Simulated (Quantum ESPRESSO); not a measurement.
# Band extrema and thermoelectric coefficients of LaP (invented, zincblende type), part 5 of 7

How do electrons and holes move in LaP (invented, zincblende type)? Find the band edges, their curvature and the transport coefficients against doping.

Quantum ESPRESSO 7.5; DFT PBE, scalar-relativistic, plane waves, SSSP efficiency pseudopotentials.

So far, gap on the ground-state mesh (eV): step 2 (a first look on a coarse mesh) 1.42; step 3 (relaxing the structure) 1.55. The relaxed cell has a = 6.628 Å (conventional setting).

## (7) Locating the extrema

An extremum need not lie on a mesh point. Small steps around each candidate give slope and curvature, and a Newton step moves towards the true extremum.

The input, bands.in:

```
&control
  verbosity = 'high'
   calculation = 'bands'
   prefix = 'x'
   outdir = './tmp'
   pseudo_dir = './pseudo'
/
&system
  nbnd = 16
   ibrav = 0
   nat = 2
   ntyp = 2
   ecutwfc = 45.0
   ecutrho = 360.0
   occupations = 'fixed'
/
&electrons
  diago_full_acc = .true.
  diago_thr_init = 1.0d-9
   conv_thr = 1.0d-12
   mixing_beta = 0.7
   electron_maxstep = 100
/
ATOMIC_SPECIES
 La    138.9055  La.upf
 P      30.9738  P.upf
CELL_PARAMETERS angstrom
     0.000000000    3.314204401    3.314204401
     3.314204401    0.000000000    3.314204401
     3.314204401    3.314204401    0.000000000
ATOMIC_POSITIONS crystal
 La     0.000000000   0.000000000   0.000000000
 P      0.250000000   0.250000000   0.250000000
K_POINTS crystal
 76
   0.000000000  0.388888889 -0.388888889 1
   0.000000000  0.412945150 -0.364832628 1
   0.024056261  0.388888889 -0.364832628 1
   0.024056261  0.412945150 -0.388888889 1
   0.017010345  0.405899234 -0.354868198 1
  -0.017010345  0.405899234 -0.388888889 1
   0.017010345  0.422909580 -0.371878543 1
  -0.017010345  0.388888889 -0.371878543 1
      [... 68 more points cut here ...]
```

The run is started by

```bash
> OMP_NUM_THREADS=1 mpirun -n 4 pw.x -nk 4 -in bands.in > bands.out
```

Log:

```text
[banner, memory and clock lines left out]
Program PWSCF v.7.5

     file La.upf: wavefunction(s)  6S 0P 5D 0D 4F 0F renormalized

     Atomic positions and unit cell read from directory:
     ./tmp/x.save/

     Message from routine setup:
     using ibrav=0 with symmetry is DISCOURAGED, use correct ibrav instead

     G-vector sticks info

     bravais-lattice index     =            0
     lattice parameter (alat)  =       8.8571  a.u.
     unit-cell volume          =     491.3200 (a.u.)^3
     number of atoms/cell      =            2
     number of atomic types    =            2
     number of electrons       =        16.00
     number of Kohn-Sham states=           16
     kinetic-energy cutoff     =      45.0000  Ry
     charge density cutoff     =     360.0000  Ry
     Exchange-correlation= PBE
                           (   1   4   3   4   0   0   0)

     celldm(1)=   8.857133  celldm(2)=   0.000000  celldm(3)=   0.000000
     celldm(4)=   0.000000  celldm(5)=   0.000000  celldm(6)=   0.000000

     crystal axes: (cart. coord. in units of alat)
               a(1) = (   0.000000   0.707107   0.707107 )
               a(2) = (   0.707107   0.000000   0.707107 )
               a(3) = (   0.707107   0.707107   0.000000 )

     reciprocal axes: (cart. coord. in units 2 pi/alat)
               b(1) = ( -0.707107  0.707107  0.707107 )
               b(2) = (  0.707107 -0.707107  0.707107 )
               b(3) = (  0.707107  0.707107 -0.707107 )

     PseudoPot. # 1 for La read from file:
     ./pseudo/La.upf
     Pseudo is Projector augmented-wave + core cor, Zval = 11.0
     Shape of augmentation charge: BESSEL
     Using radial grid of 1101 points,  8 beta functions with:
                l(1) =   0
                l(2) =   0
                l(3) =   1
                l(4) =   1
                l(5) =   2
                l(6) =   2
                l(7) =   3
                l(8) =   3
     Q(r) pseudized with 0 coefficients

     PseudoPot. # 2 for P  read from file:
     ./pseudo/P.upf
     Pseudo is Ultrasoft + core correction, Zval =  5.0
     Using radial grid of 1147 points,  6 beta functions with:
                l(1) =   0
                l(2) =   0
                l(3) =   1
                l(4) =   1
                l(5) =   2
                l(6) =   2
     Q(r) pseudized with 0 coefficients

     atomic species   valence    mass     pseudopotential
     La               11.00   138.90550     La( 1.00)
     P                 5.00    30.97380     P ( 1.00)

     24 Sym. Ops. (no inversion) found

   Cartesian axes

     site n.     atom                  positions (alat units)
         1        La     tau(   1) = (   0.0000000   0.0000000   0.0000000  )
         2        P      tau(   2) = (   0.3535534   0.3535534   0.3535534  )

   Crystallographic axes

     site n.     atom                  positions (cryst. coord.)
         1        La     tau(   1) = (  0.0000000  0.0000000  0.0000000  )
         2        P      tau(   2) = (  0.2500000  0.2500000  0.2500000  )

     number of k points=    76
                       cart. coord. in units 2pi/alat
        k(    1) = (   0.0000000  -0.5499719   0.5499719), wk =   0.0263158
        k(    2) = (   0.0340207  -0.5499719   0.5499719), wk =   0.0263158
        k(    3) = (   0.0000000  -0.5159513   0.5499719), wk =   0.0263158
        k(    4) = (  -0.0000000  -0.5499719   0.5839926), wk =   0.0263158
        k(    5) = (   0.0240563  -0.5259157   0.5499719), wk =   0.0263158
        k(    6) = (   0.0240563  -0.5740282   0.5499719), wk =   0.0263158
        [...]

                       cryst. coord.
        k(    1) = (   0.0000000   0.3888889  -0.3888889), wk =   0.0263158
        k(    2) = (   0.0000000   0.4129451  -0.3648326), wk =   0.0263158
        k(    3) = (   0.0240563   0.3888889  -0.3648326), wk =   0.0263158
        k(    4) = (   0.0240563   0.4129451  -0.3888889), wk =   0.0263158
        k(    5) = (   0.0170103   0.4058992  -0.3548682), wk =   0.0263158
        k(    6) = (  -0.0170103   0.4058992  -0.3888889), wk =   0.0263158
        [...]

     Dense  grid:    56833 G-vectors     FFT dimensions: (  54,  54,  54)

     Smooth grid:    19987 G-vectors     FFT dimensions: (  40,  40,  40)

     Dynamical RAM for                 wfc:       0.61 MB

     Dynamical RAM for     wfc (w. buffer):       0.61 MB

     Dynamical RAM for           str. fact:       1.73 MB

     Dynamical RAM for           local pot:       0.00 MB

     Dynamical RAM for          nlocal pot:       1.91 MB

     Dynamical RAM for                qrad:       7.31 MB

     Dynamical RAM for          rho,v,vnew:       6.21 MB

     Dynamical RAM for           G-vectors:       3.40 MB

     Dynamical RAM for          h,s,v(r/c):       0.05 MB

     Dynamical RAM for          <psi|beta>:       0.01 MB

     Dynamical RAM for                 psi:       1.22 MB

     Dynamical RAM for                hpsi:       1.22 MB

     Dynamical RAM for                spsi:       1.22 MB

     Dynamical RAM for      wfcinit/wfcrot:       1.23 MB

     Dynamical RAM for           addusdens:     121.19 MB

     The potential is recalculated from file :
     ./tmp/x.save/charge-density

     negative rho (up, down):  8.813E-05 0.000E+00
     Starting wfcs are   36 randomized atomic wfcs
     Checking if some PAW data can be deallocated...
       PAW data deallocated on    2 nodes for type:  1

     Band Structure Calculation
     Davidson diagonalization with overlap

     Computing kpt #:     1  of    19 on this pool

     Computing kpt #:     2  of    19 on this pool

     Computing kpt #:     3  of    19 on this pool

     Computing kpt #:     4  of    19 on this pool

     Computing kpt #:     5  of    19 on this pool

     Computing kpt #:     6  of    19 on this pool

     Computing kpt #:     7  of    19 on this pool

     Computing kpt #:     8  of    19 on this pool

     Computing kpt #:     9  of    19 on this pool

     Computing kpt #:    10  of    19 on this pool

     Computing kpt #:    11  of    19 on this pool

     Computing kpt #:    12  of    19 on this pool

     Computing kpt #:    13  of    19 on this pool

     Computing kpt #:    14  of    19 on this pool

     Computing kpt #:    15  of    19 on this pool

     Computing kpt #:    16  of    19 on this pool

     Computing kpt #:    17  of    19 on this pool

     Computing kpt #:    18  of    19 on this pool

     Computing kpt #:    19  of    19 on this pool

     ethr =  1.00E-09,  avg # of iterations = 90.2

     End of band structure calculation

          k = 0.0000-0.5500 0.5500 (  2504 PWs)   bands (ev):

   -26.1566 -10.1186  -9.9608  -9.9070  -1.9523   4.1228   5.3907   5.4615
     7.2063   8.3557   8.4094   8.5657   8.6130   8.7243   8.8024   8.8420

          k = 0.0340-0.5500 0.5500 (  2507 PWs)   bands (ev):

   -26.1567 -10.1181  -9.9595  -9.9067  -1.9554   4.1236   5.3805   5.4533
     7.2217   8.3521   8.4116   8.5658   8.6137   8.7239   8.8017   8.8424

          k = 0.0000-0.5160 0.5500 (  2507 PWs)   bands (ev):

   -26.1567 -10.1134  -9.9658  -9.9045  -1.9560   4.1908   5.2971   5.4467
     7.2101   8.3648   8.4007   8.5629   8.6198   8.7194   8.8031   8.8513

          k =-0.0000-0.5500 0.5840 (  2500 PWs)   bands (ev):

   -26.1565 -10.1232  -9.9550  -9.9102  -1.9493   4.0665   5.4151   5.5281
     7.2143   8.3327   8.4257   8.5665   8.6066   8.7287   8.8024   8.8346

     [... levels at further points cut ...]
          k =-0.7071 0.2902 0.0241 (  2503 PWs)   bands (ev):

   -26.1563 -10.1072  -9.9645  -9.9221  -1.9396   4.3756   4.9139   5.6773
     7.2128   8.2455   8.4481   8.5434   8.6180   8.7173   8.8124   8.8717

     XML data file, pseudopotentials, collected wavefunctions
```

The job ended after 22 s (4 MPI ranks of Arm Neoverse V2, shared host; peak memory 0.19 GiB).

## (8) Search between mesh points

Edit bands.in of step 7 so:

```diff
@@ -35,10 +35,10 @@
  76
-   0.000000000  0.388888889 -0.388888889 1
-   0.000000000  0.412945150 -0.364832628 1
-   0.024056261  0.388888889 -0.364832628 1
-   0.024056261  0.412945150 -0.388888889 1
-   0.017010345  0.405899234 -0.354868198 1
-  -0.017010345  0.405899234 -0.388888889 1
-   0.017010345  0.422909580 -0.371878543 1
-  -0.017010345  0.388888889 -0.371878543 1
+   0.000000000  0.386903073 -0.386903073 1
+   0.000000000  0.394921826 -0.378884319 1
+   0.008018754  0.386903073 -0.378884319 1
+   0.008018754  0.394921826 -0.386903073 1
+   0.005670115  0.392573188 -0.375562842 1
+  -0.005670115  0.392573188 -0.386903073 1
+   0.005670115  0.398243303 -0.381232957 1
+  -0.005670115  0.386903073 -0.381232957 1
       [... 68 more points cut here ...]
```

Log:

```text
[banner, memory and clock lines left out]
Program PWSCF v.7.5

     file La.upf: wavefunction(s)  6S 0P 5D 0D 4F 0F renormalized

     Atomic positions and unit cell read from directory:
     ./tmp/x.save/

     Message from routine setup:
     using ibrav=0 with symmetry is DISCOURAGED, use correct ibrav instead

     G-vector sticks info

     bravais-lattice index     =            0
     lattice parameter (alat)  =       8.8571  a.u.
     unit-cell volume          =     491.3200 (a.u.)^3
     number of atoms/cell      =            2
[...]
k = 0.0113-0.5472 0.5472 (  2507 PWs)   bands (ev):

   -26.1566 -10.1177  -9.9615  -9.9065  -1.9532   4.1332   5.3796   5.4539
[...]
k =-0.0000-0.5358 0.5472 (  2504 PWs)   bands (ev):

[...]
k =-0.0000-0.5472 0.5585 (  2508 PWs)   bands (ev):

[...]
[... levels at further points cut ...]
          k =-0.7071 0.3270 0.0080 (  2496 PWs)   bands (ev):

   -26.1563 -10.1037  -9.9679  -9.9229  -1.9382   4.5015   4.7742   5.6824
     7.2069   8.2394   8.4481   8.5412   8.6196   8.7154   8.8132   8.8900

     XML data file, pseudopotentials, collected wavefunctions
```

Elapsed: 22 s, on 4 MPI ranks; peak memory 0.19 GiB.

(Continued in part 6 of 7.)

[Launcher and loader lines and one remark on files are left out of these logs.]

[Logs are printed without paths, hosts, clocks, repeated set-up lines and the standing remarks that a program may print on its own settings, such as how far it seeks lower states.]

[Hosts, paths, dates, database ids (printed as entryN), source tags and the programs' standing remarks are cut or masked in the printed files.]
